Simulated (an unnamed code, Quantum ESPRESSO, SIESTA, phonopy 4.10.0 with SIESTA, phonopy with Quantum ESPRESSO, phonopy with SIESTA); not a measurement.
# CdH2 (Fm-3m): converging finite-displacement phonons, part 2 of 3

Which setting is enough for the force constants of CdH2 (Fm-3m)?

Quantum ESPRESSO 7.5; DFT PBE, plane waves, GBRV ultrasoft pseudopotentials (first level; the others are named where they enter).

So far, highest optical zone-centre mode (no LO-TO term) (cm⁻¹): step 5 (force constants by phonopy, Quantum ESPRESSO PBE (own cell)) 634; step 7 (force constants by phonopy, cutoff 600 Ry) 695.

The structure was built from a prototype and need not be the compound's stable phase.

### 8. Side by side: Quantum ESPRESSO PBE GBRV ultrasoft 40 (own cell) and SIESTA PBE DZP, grid 600 Ry

Both runs label their modes, so like is set beside like.

Numbers from this step:

```
root-mean-square difference : 60.14 cm⁻¹
largest difference          : 61.01 cm⁻¹
```

Optical modes, paired by symmetry label. Frequencies side by side, by row:

```
q (reciprocal lattice)  mode  Quantum ESPRESSO PBE GBRV ultrasoft 40 (own cell) (cm⁻¹)  SIESTA PBE DZP, grid 600 Ry (cm⁻¹)
                 0 0 0     1                                                    -279.7                              -338.9
                 0 0 0     2                                                    -279.7                              -338.9
                 0 0 0     3                                                    -279.7                              -338.9
                 0 0 0     7                                                     633.9                               694.9
                 0 0 0     8                                                     633.9                               694.9
                 0 0 0     9                                                     633.9                               694.9
```

The largest difference on the solved modes is 61.0 cm⁻¹, 9.6 % of the first level's highest frequency, on a mode that goes from 634 to 695 cm⁻¹.

### 9. Displaced cells, cutoff 80 Ry

Input file forces.py:

```python
import os
import numpy as np
from ase.io import read, write
from ase.units import Rydberg
from ase.calculators.siesta import Siesta
from ase.calculators.siesta.parameters import Species
from glob import glob

def calculator(label):
    return Siesta(label='siesta', directory=label, command='mpirun -n 4 siesta < PREFIX.fdf > PREFIX.out', xc='PBE', basis_set='DZP',
                  energy_shift=0.005 * Rydberg, mesh_cutoff=80 * Rydberg, spin='non-polarized', pseudo_path=os.path.abspath('pseudo'), symlink_pseudos=True,
                  species=[Species(symbol=e, basis_set='DZP', pseudopotential=e + '.psml') for e in ['Cd', 'H']],
                  fdf_arguments={'kgrid.MonkhorstPack': ['14 0 0 0.0', '0 14 0 0.0', '0 0 14 0.0'], 'SCF.DM.Tolerance': 1e-6, 'MaxSCFIterations': 200, 'SCF.MustConverge': True,
                                 'ElectronicTemperature': '0.1 eV', 'SCF.Mixer.Weight': 0.2, 'SCF.Mixer.History': 8, 'Diag.ParallelOverK': True})

forces = []
for name in sorted(glob('POSCAR-*')):
    atoms = read(name, format='vasp')
    atoms.calc = calculator(name.replace('POSCAR', 'disp'))
    forces.append(atoms.get_forces())
    print(name, 'energy', round(atoms.get_potential_energy(), 6), 'eV  largest force', round(float(abs(forces[-1]).max()), 5), 'eV/A', flush=True)
np.save('forces.npy', np.array(forces))
```

Input file POSCAR:

```
Cd H 
 1.0000000000000000
    -2.5429700000000004    0.0000000000000000    2.5429700000000008
     0.0000000000000000    2.5429700000000004    2.5429700000000013
    -2.5429700000000004    2.5429700000000000    0.0000000000000000
 Cd  H  
   1   2
Direct
  0.0000000000000000  0.0000000000000000  0.0000000000000000
  0.7499999999999999  0.7500000000000001  0.7500000000000000
  0.2499999999999999  0.2500000000000001  0.2500000000000000
```

Input file displace.py:

```python
import phonopy
from phonopy.interface.calculator import read_crystal_structure, write_supercells_with_displacements

cell, info = read_crystal_structure('POSCAR', interface_mode='vasp')
ph = phonopy.Phonopy(cell, supercell_matrix=[1, 1, 1], primitive_matrix='P')
ph.generate_displacements(distance=0.02)
write_supercells_with_displacements('vasp', ph.supercell, ph.supercells_with_displacements)
ph.save('phonopy_disp.yaml')
print(len(ph.supercells_with_displacements), 'displaced supercells of', len(ph.supercell), 'atoms')
```

Command:

```
$ python displace.py
$ python forces.py
```

Output:

```text
POSCAR-001 energy -4800.619331 eV  largest force 0.06094 eV/A
POSCAR-002 energy -4800.618073 eV  largest force 0.02487 eV/A
```

The largest force components lie between 0.025 and 0.061 eV/Å. The forces don't sum to zero: up to 0.051 eV/Å is left over, a ripple of the grid that the frequencies inherit.

### 10. From forces to phonons, cutoff 80 Ry

Input file phonons.py:

```python
import numpy as np
import phonopy

ph = phonopy.load('phonopy_disp.yaml', produce_fc=False, is_nac=False)
f = np.load('forces.npy')
ph.forces = f - f.mean(axis=1, keepdims=True)
ph.produce_force_constants()
ph.symmetrize_force_constants()
ph.run_qpoints([[0, 0, 0]])
print('THz', np.round(ph.qpoints.frequencies[0], 3))
ph.set_irreps([0, 0, 0], degeneracy_tolerance=0.05)
ph.show_irreps()
```

Command:

```
$ python phonons.py
```

Output:

```text
THz [-16.032 -16.032 -16.032  -0.      0.      0.     26.486  26.486  26.486]

-------------------------------
  Irreducible representations
-------------------------------
q-point: [0. 0. 0.]
Point group: m-3m
Point group at q-point: m-3m

Original rotation matrices:

     1         2         3         4         5         6
 --------  --------  --------  --------  --------  --------
  1  0  0  -1  0  0   1  1  1  -1 -1 -1   0  1  0   0 -1  0
  0  1  0   0 -1  0   0  0 -1   0  0  1   1  0  0  -1  0  0
  0  0  1   0  0 -1  -1  0  0   1  0  0  -1 -1 -1   1  1  1

     7         8         9        10        11        12
 --------  --------  --------  --------  --------  --------
[...]
13        14        15        16        17        18
 --------  --------  --------  --------  --------  --------
[...]
37        38        39        40        41        42
[...]
43        44        45        46        47        48
[...]
Transformation matrix:

-0.500  0.000 -0.500
 0.000  0.500  0.500
 0.500  0.500  0.000

[...]
C4        S4       C4^2       sgh       C2        sgd
[...]
C4^2       sgh       C2        sgd       C3        S6
[...]
C2        sgd       C3        S6        C4        S4
[...]
C3        S6        C2        sgd       C3        S6
[...]
C4        S4        C3        S6        C4        S4
[...]
C3        S6        C2        sgd       C3        S6
 --------  --------  --------  --------  --------  --------
[...]
C2        sgd       C3        S6        C4        S4
 --------  --------  --------  --------  --------  --------
[...]
0  0 -1   0  0  1   0  0 -1   0  0  1   0  0 -1   0  0  1
  0 -1  0   0  1  0  -1  0  0   1  0  0   0  1  0   0 -1  0

Character table:

  1 ( -16.032): T1u
    ( 3,   0.0) ( 3, 180.0) ( 1,   0.0) ( 1, 180.0) ( 1, 180.0) ( 1,   0.0)
    ( 1,   0.0) ( 1, 180.0) ( 1, 180.0) ( 1,   0.0) ( 1, 180.0) ( 1,   0.0)
    ( 1, 180.0) ( 1,   0.0) ( 1, 180.0) ( 1,   0.0) ( 0,   0.0) ( 0,   0.0)
[...]
4 (  -0.000): T1u
[...]
7 (  26.486): T2g
[...]
( 0,   0.0) ( 0,   0.0) ( 1,   0.0) ( 1,   0.0) ( 0,   0.0) ( 0,   0.0)
    ( 1,   0.0) ( 1,   0.0) ( 0,   0.0) ( 0,   0.0) ( 1, 180.0) ( 1, 180.0)
```

The highest optical mode goes from 634 cm⁻¹ in the first run to 883 cm⁻¹ in the same cell.

### 11. The two compared: Quantum ESPRESSO PBE GBRV ultrasoft 40 (own cell) and SIESTA PBE DZP, grid 80 Ry

Numbers from this step:

- root-mean-square difference: 252.4 cm⁻¹
- largest difference: 255.1 cm⁻¹

Optical modes, paired by symmetry label. Frequencies side by side, by row:

```
q (reciprocal lattice)  mode  Quantum ESPRESSO PBE GBRV ultrasoft 40 (own cell) (cm⁻¹)  SIESTA PBE DZP, grid 80 Ry (cm⁻¹)
                 0 0 0     1                                                    -279.7                             -534.8
                 0 0 0     2                                                    -279.7                             -534.8
                 0 0 0     3                                                    -279.7                             -534.8
                 0 0 0     7                                                     633.9                              883.5
                 0 0 0     8                                                     633.9                              883.5
                 0 0 0     9                                                     633.9                              883.5
```

The largest difference on the solved modes is 255.1 cm⁻¹, 40 % of the first level's highest frequency, on a mode that goes from 280i to 535i cm⁻¹.

### 12. Forces on displaced atoms, cutoff 150 Ry

Edit forces.py of step 9 so:

```diff
@@ -10,3 +10,3 @@
     return Siesta(label='siesta', directory=label, command='mpirun -n 4 siesta < PREFIX.fdf > PREFIX.out', xc='PBE', basis_set='DZP',
-                  energy_shift=0.005 * Rydberg, mesh_cutoff=80 * Rydberg, spin='non-polarized', pseudo_path=os.path.abspath('pseudo'), symlink_pseudos=True,
+                  energy_shift=0.005 * Rydberg, mesh_cutoff=150 * Rydberg, spin='non-polarized', pseudo_path=os.path.abspath('pseudo'), symlink_pseudos=True,
                   species=[Species(symbol=e, basis_set='DZP', pseudopotential=e + '.psml') for e in ['Cd', 'H']],
```

POSCAR is that of step 9.

displace.py is that of step 9.

Command:

```
$ python displace.py
$ python forces.py
```

Output:

```text
POSCAR-001 energy -4800.323028 eV  largest force 0.00879 eV/A
POSCAR-002 energy -4800.322722 eV  largest force 0.01596 eV/A
```

The largest force components lie between 0.0088 and 0.016 eV/Å. The forces don't sum to zero: up to 0.0028 eV/Å is left over, a ripple of the grid that the frequencies inherit.

### 13. From forces to phonons, cutoff 150 Ry

phonons.py is that of step 10.

Command:

```
$ python phonons.py
```

Output:

```text
THz [-9.335 -9.335 -9.335 -0.     0.     0.    21.506 21.506 21.506]

-------------------------------
  Irreducible representations
-------------------------------
q-point: [0. 0. 0.]
Point group: m-3m
Point group at q-point: m-3m

Original rotation matrices:

     1         2         3         4         5         6
 --------  --------  --------  --------  --------  --------
  1  0  0  -1  0  0   1  1  1  -1 -1 -1   0  1  0   0 -1  0
  0  1  0   0 -1  0   0  0 -1   0  0  1   1  0  0  -1  0  0
  0  0  1   0  0 -1  -1  0  0   1  0  0  -1 -1 -1   1  1  1

     7         8         9        10        11        12
 --------  --------  --------  --------  --------  --------
[...]
13        14        15        16        17        18
 --------  --------  --------  --------  --------  --------
[...]
37        38        39        40        41        42
[...]
43        44        45        46        47        48
[...]
Transformation matrix:

-0.500  0.000 -0.500
 0.000  0.500  0.500
 0.500  0.500  0.000

[...]
C4        S4       C4^2       sgh       C2        sgd
[...]
C4^2       sgh       C2        sgd       C3        S6
[...]
C2        sgd       C3        S6        C4        S4
[...]
C3        S6        C2        sgd       C3        S6
[...]
C4        S4        C3        S6        C4        S4
[...]
C3        S6        C2        sgd       C3        S6
 --------  --------  --------  --------  --------  --------
[...]
C2        sgd       C3        S6        C4        S4
 --------  --------  --------  --------  --------  --------
[...]
0  0 -1   0  0  1   0  0 -1   0  0  1   0  0 -1   0  0  1
  0 -1  0   0  1  0  -1  0  0   1  0  0   0  1  0   0 -1  0

Character table:

  1 (  -9.335): T1u
    ( 3,   0.0) ( 3, 180.0) ( 1,   0.0) ( 1, 180.0) ( 1, 180.0) ( 1,   0.0)
    ( 1,   0.0) ( 1, 180.0) ( 1, 180.0) ( 1,   0.0) ( 1, 180.0) ( 1,   0.0)
    ( 1, 180.0) ( 1,   0.0) ( 1, 180.0) ( 1,   0.0) ( 0,   0.0) ( 0,   0.0)
[...]
4 (  -0.000): T1u
[...]
7 (  21.506): T2g
[...]
( 0,   0.0) ( 0,   0.0) ( 1,   0.0) ( 1,   0.0) ( 0,   0.0) ( 0,   0.0)
    ( 1,   0.0) ( 1,   0.0) ( 0,   0.0) ( 0,   0.0) ( 1, 180.0) ( 1, 180.0)
```

The highest optical mode goes from 634 cm⁻¹ in the first run to 717 cm⁻¹ in the same cell.

### 14. Side by side: Quantum ESPRESSO PBE GBRV ultrasoft 40 (own cell) and SIESTA PBE DZP, grid 150 Ry

Worked out from the results:

| Quantity | Value |
| --- | --- |
| root-mean-square difference | 63.15 cm⁻¹ |
| largest difference | 83.5 cm⁻¹ |

Optical modes, paired by symmetry label. Frequencies side by side, by row:

```
q (reciprocal lattice)  mode  Quantum ESPRESSO PBE GBRV ultrasoft 40 (own cell) (cm⁻¹)  SIESTA PBE DZP, grid 150 Ry (cm⁻¹)
                 0 0 0     1                                                    -279.7                              -311.4
                 0 0 0     2                                                    -279.7                              -311.4
                 0 0 0     3                                                    -279.7                              -311.4
                 0 0 0     7                                                     633.9                               717.4
                 0 0 0     8                                                     633.9                               717.4
                 0 0 0     9                                                     633.9                               717.4
```

The largest difference on the solved modes is 83.5 cm⁻¹, 13 % of the first level's highest frequency, on a mode that goes from 634 to 717 cm⁻¹.

### 15. Displaced cells, cutoff 250 Ry

Edit forces.py of step 12 so:

```diff
@@ -10,3 +10,3 @@
     return Siesta(label='siesta', directory=label, command='mpirun -n 4 siesta < PREFIX.fdf > PREFIX.out', xc='PBE', basis_set='DZP',
-                  energy_shift=0.005 * Rydberg, mesh_cutoff=150 * Rydberg, spin='non-polarized', pseudo_path=os.path.abspath('pseudo'), symlink_pseudos=True,
+                  energy_shift=0.005 * Rydberg, mesh_cutoff=250 * Rydberg, spin='non-polarized', pseudo_path=os.path.abspath('pseudo'), symlink_pseudos=True,
                   species=[Species(symbol=e, basis_set='DZP', pseudopotential=e + '.psml') for e in ['Cd', 'H']],
```

POSCAR is that of step 12.

displace.py is that of step 12.

Command:

```
$ python displace.py
$ python forces.py
```

Output:

```text
POSCAR-001 energy -4800.301745 eV  largest force 0.01249 eV/A
POSCAR-002 energy -4800.301395 eV  largest force 0.01581 eV/A
```

The largest force components lie between 0.012 and 0.016 eV/Å.

### 16. Force constants by phonopy, cutoff 250 Ry

phonons.py is that of step 13.

Command:

```
$ python phonons.py
```

Output:

```text
THz [-10.272 -10.272 -10.272  -0.     -0.      0.     21.384  21.384  21.384]

-------------------------------
  Irreducible representations
-------------------------------
q-point: [0. 0. 0.]
Point group: m-3m
Point group at q-point: m-3m

Original rotation matrices:

     1         2         3         4         5         6
 --------  --------  --------  --------  --------  --------
  1  0  0  -1  0  0   1  1  1  -1 -1 -1   0  1  0   0 -1  0
  0  1  0   0 -1  0   0  0 -1   0  0  1   1  0  0  -1  0  0
  0  0  1   0  0 -1  -1  0  0   1  0  0  -1 -1 -1   1  1  1

     7         8         9        10        11        12
 --------  --------  --------  --------  --------  --------
[...]
13        14        15        16        17        18
 --------  --------  --------  --------  --------  --------
[...]
37        38        39        40        41        42
[...]
43        44        45        46        47        48
[...]
Transformation matrix:

-0.500  0.000 -0.500
 0.000  0.500  0.500
 0.500  0.500  0.000

[...]
C4        S4       C4^2       sgh       C2        sgd
[...]
C4^2       sgh       C2        sgd       C3        S6
[...]
C2        sgd       C3        S6        C4        S4
[...]
C3        S6        C2        sgd       C3        S6
[...]
C4        S4        C3        S6        C4        S4
[...]
C3        S6        C2        sgd       C3        S6
 --------  --------  --------  --------  --------  --------
[...]
C2        sgd       C3        S6        C4        S4
 --------  --------  --------  --------  --------  --------
[...]
0  0 -1   0  0  1   0  0 -1   0  0  1   0  0 -1   0  0  1
  0 -1  0   0  1  0  -1  0  0   1  0  0   0  1  0   0 -1  0

Character table:

  1 ( -10.272): T1u
    ( 3,   0.0) ( 3, 180.0) ( 1,   0.0) ( 1, 180.0) ( 1, 180.0) ( 1,   0.0)
    ( 1,   0.0) ( 1, 180.0) ( 1, 180.0) ( 1,   0.0) ( 1, 180.0) ( 1,   0.0)
    ( 1, 180.0) ( 1,   0.0) ( 1, 180.0) ( 1,   0.0) ( 0,   0.0) ( 0,   0.0)
[...]
4 (  -0.000): T1u
[...]
7 (  21.384): T2g
[...]
( 0,   0.0) ( 0,   0.0) ( 1,   0.0) ( 1,   0.0) ( 0,   0.0) ( 0,   0.0)
    ( 1,   0.0) ( 1,   0.0) ( 0,   0.0) ( 0,   0.0) ( 1, 180.0) ( 1, 180.0)
```

The highest optical mode goes from 634 cm⁻¹ in the first run to 713 cm⁻¹ in the same cell.

### 17. The two compared: Quantum ESPRESSO PBE GBRV ultrasoft 40 (own cell) and SIESTA PBE DZP, grid 250 Ry

Numbers from this step:

| Property | Result |
| --- | --- |
| root-mean-square difference | 71.68 cm⁻¹ |
| largest difference | 79.44 cm⁻¹ |

Optical modes, paired by symmetry label. Frequencies side by side, by row:

```
q (reciprocal lattice)  mode  Quantum ESPRESSO PBE GBRV ultrasoft 40 (own cell) (cm⁻¹)  SIESTA PBE DZP, grid 250 Ry (cm⁻¹)
                 0 0 0     1                                                    -279.7                              -342.6
                 0 0 0     2                                                    -279.7                              -342.6
                 0 0 0     3                                                    -279.7                              -342.6
                 0 0 0     7                                                     633.9                               713.3
                 0 0 0     8                                                     633.9                               713.3
                 0 0 0     9                                                     633.9                               713.3
```

The largest difference on the solved modes is 79.4 cm⁻¹, 13 % of the first level's highest frequency, on a mode that goes from 634 to 713 cm⁻¹.

### 18. Forces on displaced atoms, cutoff 400 Ry

Edit forces.py of step 15 so:

```diff
@@ -10,3 +10,3 @@
     return Siesta(label='siesta', directory=label, command='mpirun -n 4 siesta < PREFIX.fdf > PREFIX.out', xc='PBE', basis_set='DZP',
-                  energy_shift=0.005 * Rydberg, mesh_cutoff=250 * Rydberg, spin='non-polarized', pseudo_path=os.path.abspath('pseudo'), symlink_pseudos=True,
+                  energy_shift=0.005 * Rydberg, mesh_cutoff=400 * Rydberg, spin='non-polarized', pseudo_path=os.path.abspath('pseudo'), symlink_pseudos=True,
                   species=[Species(symbol=e, basis_set='DZP', pseudopotential=e + '.psml') for e in ['Cd', 'H']],
```

POSCAR is that of step 15.

displace.py is that of step 15.

Command:

```
$ python displace.py
$ python forces.py
```

Output:

```text
POSCAR-001 energy -4800.298088 eV  largest force 0.01069 eV/A
POSCAR-002 energy -4800.297822 eV  largest force 0.01566 eV/A
```

The largest force components lie between 0.011 and 0.016 eV/Å.

[end of part 2 of 3]

[Host names and launcher messages were left out of these logs when they were recorded.]

[Logs are printed without paths, hosts, clocks, repeated set-up lines and the standing remarks that a program may print on its own settings, such as how far it seeks lower states.]

[Hosts, paths, dates, database ids (printed as entryN), source tags and the programs' standing remarks are cut or masked in the printed files.]
